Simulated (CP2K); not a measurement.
# Near-edge X-ray absorption of dimethyl sulfoxide monohydrate by TDDFT

Aim: the absorption lines of gas-phase dimethyl sulfoxide monohydrate (S L₂,₃ and O K edges), atom by atom, and how they depend on functional, basis and the core-level correction.

Calculated with CP2K 2026.2; linear-response TDDFT with core-valence separation, all-electron GAPW.

## (1) Set-up

Bond lengths: C1–S2 1.811 Å, S2–C3 1.811 Å, S2–O4 1.502 Å, C1–H6 1.092 Å, C1–H7 1.092 Å, C1–H8 1.093 Å, C3–H9 1.093 Å, C3–H10 1.092 Å, C3–H11 1.092 Å, O5–H12 0.969 Å, O5–H13 0.982 Å. Angles: C1–S2–C3 95.6°, C1–S2–O4 107.5°, C3–S2–O4 107.5°, S2–C1–H6 108.5°, S2–C1–H7 109.5°, S2–C1–H8 110.0°, H6–C1–H7 109.3°, H6–C1–H8 109.4°, H7–C1–H8 110.1°, S2–C3–H9 110.0°, S2–C3–H10 108.5°, S2–C3–H11 109.4°, H9–C3–H10 109.4°, H9–C3–H11 110.1°.

## (2) Relaxing the start structure

The start structure is a rough guess, built from the bonding pattern.

run.inp

```
&GLOBAL
  PROJECT mol
  RUN_TYPE GEO_OPT
  PRINT_LEVEL LOW
  PREFERRED_DIAG_LIBRARY SCALAPACK
&END GLOBAL
&MOTION
  &GEO_OPT
    OPTIMIZER BFGS
    MAX_ITER 160
    MAX_FORCE 1.0E-3
    RMS_FORCE 6.0E-4
    MAX_DR 2.0E-2
    RMS_DR 1.0E-2
  &END GEO_OPT
&END MOTION
&FORCE_EVAL
  &DFT
    BASIS_SET_FILE_NAME BASIS_MOLOPT_UZH
    POTENTIAL_FILE_NAME POTENTIAL_UZH
    CHARGE 0
    &MGRID
      CUTOFF 320
      REL_CUTOFF 40
    &END MGRID
    &SCF
      EPS_SCF 1.0E-6
      MAX_SCF 60
    &END SCF
    &XC
      &XC_FUNCTIONAL PBE
      &END XC_FUNCTIONAL
    &END XC
  &END DFT
  &SUBSYS
    &CELL
      ABC 11 11 11
      PERIODIC XYZ
    &END CELL
    &TOPOLOGY
      &CENTER_COORDINATES
      &END CENTER_COORDINATES
    &END TOPOLOGY
    &COORD
      C     1.646200   -0.234100   -0.063400
      S     0.217200   -1.121900    0.607400
      C    -0.706600   -1.169500   -0.949700
      O    -0.504300   -0.183100    1.531900
      O    -1.187400    2.319800    0.703800
      H     2.353900   -0.051600    0.748600
      H     2.126300   -0.845000   -0.831400
      H     1.327200    0.720700   -0.487900
      H    -0.872700   -0.153900   -1.316600
      H    -1.669900   -1.651300   -0.767200
      H    -0.146300   -1.748500   -1.687500
      H    -1.629200    2.695000    1.480700
      H    -0.954400    1.423500    1.031300
    &END COORD
    &KIND C
      BASIS_SET TZV2P-MOLOPT-PBE-GTH-q4
      POTENTIAL GTH-PBE-q4
    &END KIND
    &KIND S
      BASIS_SET TZV2P-MOLOPT-PBE-GTH-q6
      POTENTIAL GTH-PBE-q6
    &END KIND
    &KIND O
      BASIS_SET TZV2P-MOLOPT-PBE-GTH-q6
      POTENTIAL GTH-PBE-q6
    &END KIND
    &KIND H
      BASIS_SET TZV2P-MOLOPT-PBE-GTH-q1
      POTENTIAL GTH-PBE-q1
    &END KIND
  &END SUBSYS
&END FORCE_EVAL
```

Started as:

```bash
$ OMP_NUM_THREADS=2 cp2k.psmp -i run.inp -o run.out
```

Numbers of over 12 decimals in the logs are rounded to 6 here.

What it wrote:

```text
 [... set-up and first SCF ...]
    15 DIIS/Diag.  0.59E-06    0.7     0.00000066       -58.3930426184 -3.43E-12
  *** SCF run converged in    15 steps ***
  Electronic density on regular grids:        -34.0000000376       -0.0000000376
  Core density on regular grids:               33.9999999979       -0.0000000021
  Total charge density on r-space grids:       -0.0000000397
  Total charge density g-space grids:          -0.0000000397
  Overlap energy of the core charge distribution:               1.91048e-06
[...]
Total charge density on r-space grids:        0.0000001699
  Total charge density g-space grids:           0.0000001699
  Overlap energy of the core charge distribution:               1.67956e-06
  Self energy of the core charge distribution:               -145.170128
  Core Hamiltonian energy:                                     41.567698
  Hartree energy:                                              60.869208
  Exchange-correlation energy:                                -15.661402
  Total energy:                                               -58.394623
 ENERGY| Total FORCE_EVAL ( QS ) energy [hartree]            -58.394623
```

Elapsed: 2.5 min, on 2 threads of Arm Neoverse V2, shared host; peak memory 0.76 GiB; 4 min of CPU time.

The optimisation converged. Bond lengths (Å): C1–S2 1.817, S2–C3 1.816, S2–O4 1.508, C–H 1.096 to 1.098, O–H 0.969 to 0.989.

## (3) S L₂,₃ edge, PBEh(45%), aug-cc-pVDZ

These atoms are excited: S2 (bonded to 2 C and O).

run.inp

```
&GLOBAL
  PROJECT mol
  RUN_TYPE ENERGY
  PRINT_LEVEL LOW
  PREFERRED_DIAG_LIBRARY SCALAPACK
&END GLOBAL
&FORCE_EVAL
  &DFT
    BASIS_SET_FILE_NAME EMSL_BASIS_SETS
    POTENTIAL_FILE_NAME POTENTIAL
    AUTO_BASIS RI_XAS MEDIUM
    CHARGE 0
    &MGRID
      CUTOFF 300
      REL_CUTOFF 50
      NGRIDS 5
    &END MGRID
    &QS
      METHOD GAPW
    &END QS
    &POISSON
      PERIODIC NONE
      PSOLVER WAVELET
    &END POISSON
    &SCF
      SCF_GUESS ATOMIC
      EPS_SCF 1.0E-07
      MAX_SCF 60
    &END SCF
    &RELATIVISTIC
      METHOD ZORA
      ZORA_TYPE MP
      TRANSFORMATION ATOM
    &END RELATIVISTIC
    &XC
      &XC_FUNCTIONAL
        &HYB_GGA_XC_PBEH
          _BETA 0.45
        &END HYB_GGA_XC_PBEH
      &END XC_FUNCTIONAL
      &HF
        FRACTION 0.45
        &MEMORY
          MAX_MEMORY 4800
        &END MEMORY
      &END HF
    &END XC
    &XAS_TDP
      &DONOR_STATES
        DEFINE_EXCITED BY_INDEX
        ATOM_LIST 2
        STATE_TYPES 2p
        N_SEARCH 9
        LOCALIZE
      &END DONOR_STATES
      TAMM_DANCOFF T
      N_EXCITED 14
      EXCITATIONS RCS_SINGLET
      EXCITATIONS RCS_TRIPLET
      SOC
      GRID S 150 200
      &KERNEL
        RI_REGION 3
        &XC_FUNCTIONAL
          &HYB_GGA_XC_PBEH
            _BETA 0.45
          &END HYB_GGA_XC_PBEH
        &END XC_FUNCTIONAL
        &EXACT_EXCHANGE
          FRACTION 0.45
        &END EXACT_EXCHANGE
      &END KERNEL
    &END XAS_TDP
    &LOCALIZE
    &END LOCALIZE
  &END DFT
  &SUBSYS
    &CELL
      ABC 13 13 13
      PERIODIC NONE
    &END CELL
    &TOPOLOGY
      &CENTER_COORDINATES
      &END CENTER_COORDINATES
    &END TOPOLOGY
    &COORD
      C     1.667398   -0.223748   -0.091030
      S     0.251769   -1.138716    0.586791
      C    -0.728922   -1.174460   -0.941418
      O    -0.458690   -0.204211    1.533393
      O    -1.193451    2.280341    0.697131
      H     2.364758   -0.065025    0.739619
      H     2.148198   -0.833239   -0.867686
      H     1.324462    0.739460   -0.490574
      H    -0.913379   -0.144989   -1.275532
      H    -1.674803   -1.669872   -0.694395
      H    -0.190015   -1.754781   -1.701712
      H    -1.628855    2.782285    1.402899
      H    -0.968469    1.406956    1.102515
    &END COORD
    &KIND C
      BASIS_SET aug-cc-pVDZ
      POTENTIAL ALL
    &END KIND
    &KIND S
      BASIS_SET aug-cc-pVDZ
      POTENTIAL ALL
    &END KIND
    &KIND O
      BASIS_SET aug-cc-pVDZ
      POTENTIAL ALL
    &END KIND
    &KIND H
      BASIS_SET aug-cc-pVDZ
      POTENTIAL ALL
    &END KIND
  &END SUBSYS
&END FORCE_EVAL
```

What it wrote:

```text
[banner, memory and clock lines left out]
 [... set-up lines ...]
 [... banner ...]
 TOTAL NUMBERS AND MAXIMUM NUMBERS
  Total number of            - Atomic kinds:                                   4
                             - Atoms:                                         13
                             - Shell sets:                                    80
                             - Shells:                                        87
                             - Primitive Cartesian functions:                148
                             - Cartesian basis functions:                    201
                             - Spherical basis functions:                    191
  Maximum angular momentum of the orbital basis functions:                     2
 SCF PARAMETERS         Density guess:                                    ATOMIC
                        max_scf:                                              60
                        max_scf_history:                                       0
                        max_diis:                                              4
                        eps_scf:                                        1.00E-07
                        eps_scf_history:                                0.00E+00
                        eps_diis:                                       1.00E-01
                        eps_eigval:                                     1.00E-05
                        level_shift [a.u.]:                             0.000000
                        Mixing method:                           DIRECT_P_MIXING
                        No outer SCF
 Extrapolation method: initial_guess
 Number of electrons:                                                         52
 Number of occupied orbitals:                                                 26
 Number of molecular orbitals:                                                26
 Number of orbital functions:                                                191
 Number of independent orbital functions:                                    191
 SCF WAVEFUNCTION OPTIMIZATION
  Step     Update method      Time    Convergence         Total energy    Change
     1 P_Mix/Diag. 0.40E+00   15.5     0.67212218      -631.9023881419 -6.32E+02
     2 P_Mix/Diag. 0.40E+00    2.9     0.37445050      -631.3886564860  5.14E-01
     3 P_Mix/Diag. 0.40E+00    2.9     0.23059755      -631.1797188363  2.09E-01
     4 P_Mix/Diag. 0.40E+00    2.8     0.14549508      -631.0942593322  8.55E-02
     5 P_Mix/Diag. 0.40E+00    2.9     0.09073864      -631.0578735466  3.64E-02
     6 DIIS/Diag.  0.30E-02    2.9     0.05679183      -631.0415854047  1.63E-02
     7 DIIS/Diag.  0.96E-03    2.8     0.00004523      -631.0254667341  1.61E-02
     8 DIIS/Diag.  0.98E-03    2.8     0.00363789      -631.0254666389  9.52E-08
     9 DIIS/Diag.  0.17E-02    2.9     0.00134632      -631.0254693294 -2.69E-06
    10 DIIS/Diag.  0.32E-03    2.8     0.00028277      -631.0254706052 -1.28E-06
    11 DIIS/Diag.  0.17E-03    2.8     0.00010172      -631.0254707093 -1.04E-07
    12 DIIS/Diag.  0.45E-04    2.8     0.00001188      -631.0254707190 -9.63E-09
    13 DIIS/Diag.  0.11E-04    2.8     0.00000792      -631.0254707197 -7.01E-10
    14 DIIS/Diag.  0.11E-04    2.8     0.00000378      -631.0254707197 -5.71E-11
    15 DIIS/Diag.  0.33E-05    2.8     0.00000128      -631.0254707198 -3.89E-11
    16 DIIS/Diag.  0.79E-06    2.8     0.00000120      -631.0254707198 -5.12E-12
    17 DIIS/Diag.  0.56E-06    2.8     0.00000041      -631.0254707198 -1.48E-12
    18 DIIS/Diag.  0.22E-06    2.8     0.00000009      -631.0254707198 -3.41E-13
  *** SCF run converged in    18 steps ***
  Electronic density on regular grids:        -37.5939517770       14.4060482230
  Core density on regular grids:               52.0000000000       -0.0000000000
  Hard and soft densities (Lebedev):         -176.5314855640     -162.1254373367
  Total Rho_soft + Rho1_hard - Rho1_soft      -52.0000000043
  Total charge density (r-space):              -0.0000000043
  Total Rho_soft + Rho0_soft (g-space):         0.0000000884
  Overlap energy of the core charge distribution:               4.66314e-06
  Self energy of the core charge distribution:               -387.273017
  Core Hamiltonian energy:                                   -253.598836
  Hartree energy:                                             115.933046
  Exchange-correlation energy:                                -11.092357
  Hartree-Fock Exchange energy:                               -24.602794
  GAPW| Exc from hard and soft atomic rho1:                   -20.671031
  GAPW| local Eh = 1 center integrals:                        -49.720487
  Total energy:                                              -631.025471
  !===========================================================================!
  !                              XAS TDP                                      !
  !    Starting TDDFPT driven X-rays absorption spectroscopy calculations     !
  !===========================================================================!
  # Create and initialize the XAS_TDP environment
 LOCALIZE| The spread relative to a set of orbitals is computed
 LOCALIZE| Orbitals to be localized: Those with index between          1 and        9
 LOCALIZE| Spread defined by the Berry phase operator
 LOCALIZE| Optimal unitary transformation generated by Jacobi algorithm
  XAS_TDP| Reference calculation: Restricted Closed-Shell Kohn-Sham
  XAS_TDP| Tamm-Dancoff Approximation (TDA): On
  XAS_TDP| Transition Dipole Representation: VELOCITY
  XAS_TDP| EPS_PGF_XAS: 1.0E-05 (= EPS_PGF_ORB)
  XAS_TDP| EPS_FILTER: 1.0E-10
  XAS_TDP| Radial Grid(s) Info: Kind,  na,  nr
                                   S, 150, 200
  XAS_TDP| RI Region's Radius:  3.00 Ang
  XAS_TDP| XC Kernel Functional(s) used for the kernel:
 [... set-up lines ...]
  XAS_TDP| Exact Exchange Kernel: Yes
  EXACT_EXCHANGE| Scale: 0.450
  EXACT_EXCHANGE| Potential : Coulomb
  EXACT_EXCHANGE| EPS_SCREENING: 1.0E-08
  XAS_TDP| Overlap matrix occupation:  1.00
  # Localizing core orbitals for better identification
    Spread Functional     sum_in -w_i ln(|z_in|^2)    sum_in w_i(1-|z_in|^2)
                          sum_in w_i(1-|z_in|^2)/n
    Initial Spread (Berry) :                 1.4998824268        1.4958793699
                                             0.1662088189
    Localization by iterative Jacobi rotation
    Localization  for spin   1 converged in   3434 iterations
    Spread Functional     sum_in -w_i ln(|z_in|^2)    sum_in w_i(1-|z_in|^2)
                          sum_in w_i(1-|z_in|^2)/n
    Total Spread (Berry) :                   1.1106056351        1.1086023463
                                             0.1231780385
  # Diagonalize localized MOs wrt the KS matrix in the subspace of each excited
    atom for better donor state identification.
  # Assign the relevant subset of the    9  lowest energy MOs to excited atoms
                    Associated    Associated        Distance to   MO spread (Ang^2)
  Spin  MO index    atom index     atom kind    MO center (Ang)   -w_i ln(|z_ij|^2)
     1         1             2             S          4.300E-06           3.556E-03
     1         6             2             S          3.040E-03           7.627E-02
     1         7             2             S          3.186E-04           6.821E-02
     1         8             2             S          7.318E-05           6.812E-02
     1         9             2             S          2.773E-03           6.802E-02
  # Integrating the xc kernel on the atomic grids ...
      Excited atom, natoms in RI_REGION:
                 2                   11
  # Computing the RI 3-center Coulomb integrals ...
  # Computing the RI 3-center Exchange integrals for batch    1(/   1) of 1 atoms of kind: S
  # Start of calculations for donor state of type 2p for atom   2 of kind S
    The following localized MO(s) have been associated with the donor state(s)
    based on the overlap with the components of a minimal STO basis:
                                             Spin   MO index     overlap(sum)
                                                1          7          1.55304
                                                1          8          1.54442
                                                1          9          1.49695
    The next best overlap for spin 1 is 0.01490 for MO with index    6
    Mulliken population analysis retricted to the associated MO(s) yields:
                                                  Spin  MO index     charge
                                                     1         7      1.000
                                                     1         8      1.000
                                                     1         9      1.000
    Calculations done:
    First singlet XAS excitation energy (eV):                166.859142
    First triplet XAS excitation energy (eV):                166.468585
    First SOC XAS excitation energy (eV):                    166.171961
  !===========================================================================!
  !     End of TDDFPT driven X-rays absorption spectroscopy calculations      !
  !===========================================================================!
 ENERGY| Total FORCE_EVAL ( QS ) energy [hartree]           -631.025471
```

Elapsed: 72 s, on 2 threads; peak memory 1.9 GiB.

191 basis functions. The leading line of an atom is its first one with 35 % of the strongest within 2.5 eV of its lowest line over the strength cut. The first lines with a strength over 0.0003, states within 0.01 eV together:

```csv
atom,energy (eV),states,"strength, one atom"
S2 (bonded to 2 C and O),166.35,3,0.0003
,166.36,1,0.0003
,166.51,2,0.0050
,166.52,2,0.0005
,166.97,1,0.0023
,167.57,2,0.0010
,167.62,2,0.0030
```

Broadened with Gaussians of full width 0.5 eV, alike atoms added (oscillator strength per eV; rows of zeros left out):

| E (eV) | sum |
| --- | --- |
| 166.00 | 0.001 |
| 166.25 | 0.006 |
| 166.50 | 0.012 |
| 166.75 | 0.008 |
| 167.00 | 0.005 |
| 167.25 | 0.004 |
| 167.50 | 0.011 |
| 167.75 | 0.025 |
| 168.00 | 0.031 |
| 168.25 | 0.016 |
| 168.50 | 0.004 |
| 168.75 | 0.004 |
| 169.00 | 0.015 |
| 169.25 | 0.020 |
| 169.50 | 0.010 |
| 169.75 | 0.004 |
| 170.00 | 0.002 |
| 170.25 | 0.002 |
| 170.50 | 0.002 |
| 170.75 | 0.002 |
| 171.00 | 0.003 |
| 171.25 | 0.003 |
| 171.50 | 0.002 |
| 171.75 | 0.001 |
| 172.00 | 0.001 |
| 172.25 | 0.002 |

## (4) GW2X correction, S L₂,₃ edge

Changed: GW2X switched on. The orbitals of the earlier run with this functional and basis are copied in, so most of the SCF is skipped.

Edit run.inp of step 3 so:

```diff
@@ -25,3 +25,3 @@
     &SCF
-      SCF_GUESS ATOMIC
+      SCF_GUESS RESTART
       EPS_SCF 1.0E-07
@@ -72,2 +72,4 @@
       &END KERNEL
+      &GW2X
+      &END GW2X
     &END XAS_TDP
```

What it wrote:

```text
 [... SCF ...]
 Total energy:                                              -631.025471
 [...]
  # Start of calculations for donor state of type 2p for atom   2 of kind S
    The following localized MO(s) have been associated with the donor state(s)
    based on the overlap with the components of a minimal STO basis:
                                             Spin   MO index     overlap(sum)
                                                1          7          1.55304
                                                1          8          1.54442
                                                1          9          1.49695
    The next best overlap for spin 1 is 0.01490 for MO with index    6
    Mulliken population analysis retricted to the associated MO(s) yields:
                                                  Spin  MO index     charge
                                                     1         7      1.000
                                                     1         8      1.000
                                                     1         9      1.000
    - GW2X correction for donor MO with spin  1 and MO index    7:
                             iteration                convergence (eV)
                                     1                        9.192272
                                     2                        0.740718
                                     3                        0.017013
                                     4                        0.000002
      Final GW2X shift for this donor MO (eV):   3.278593
    - GW2X correction for donor MO with spin  1 and MO index    8:
                             iteration                convergence (eV)
[...]
Final GW2X shift for this donor MO (eV):   3.256248
    - GW2X correction for donor MO with spin  1 and MO index    9:
                             iteration                convergence (eV)
[...]
2                        0.753679
                                     3                        0.002795
      Final GW2X shift for this donor MO (eV):   3.307324
    Calculations done:
    First singlet XAS excitation energy (eV):                170.166296
    First triplet XAS excitation energy (eV):                169.732263
    First SOC XAS excitation energy (eV):                    169.446850
    Ionization potentials for XPS (GW2X + SOC):              174.816988
                                                             173.689234
                                                             173.634160
  !===========================================================================!
  !     End of TDDFPT driven X-rays absorption spectroscopy calculations      !
  !===========================================================================!
 ENERGY| Total FORCE_EVAL ( QS ) energy [hartree]           -629.332164
```

Run time: 28 s. Hardware: 2 threads; peak memory 2 GiB; 47 s of CPU time.

The closing ENERGY line (-629.332 Ha) differs from the SCF total energy (-631.025 Ha); it is printed after the GW2X step and isn't used here.

The lowest line over the strength cut lies at 169.65 eV, against 166.35 eV (PBEh(45%), aug-cc-pVDZ).

Core ionisation energies at this level: S2 173.63/173.69/174.82 eV; the 2p½ level lies 1.16 eV above the 2p3/2 pair.

(Part 1 of 3 ends here.)

[Banner, clock and machine lines of the logs are left out without a mark of their own.]

[Logs are printed without paths, hosts, clocks, repeated set-up lines and the standing remarks that a program may print on its own settings, such as how far it seeks lower states.]

[Hosts, paths, dates, database ids (printed as entryN), source tags and the programs' standing remarks are cut or masked in the printed files.]
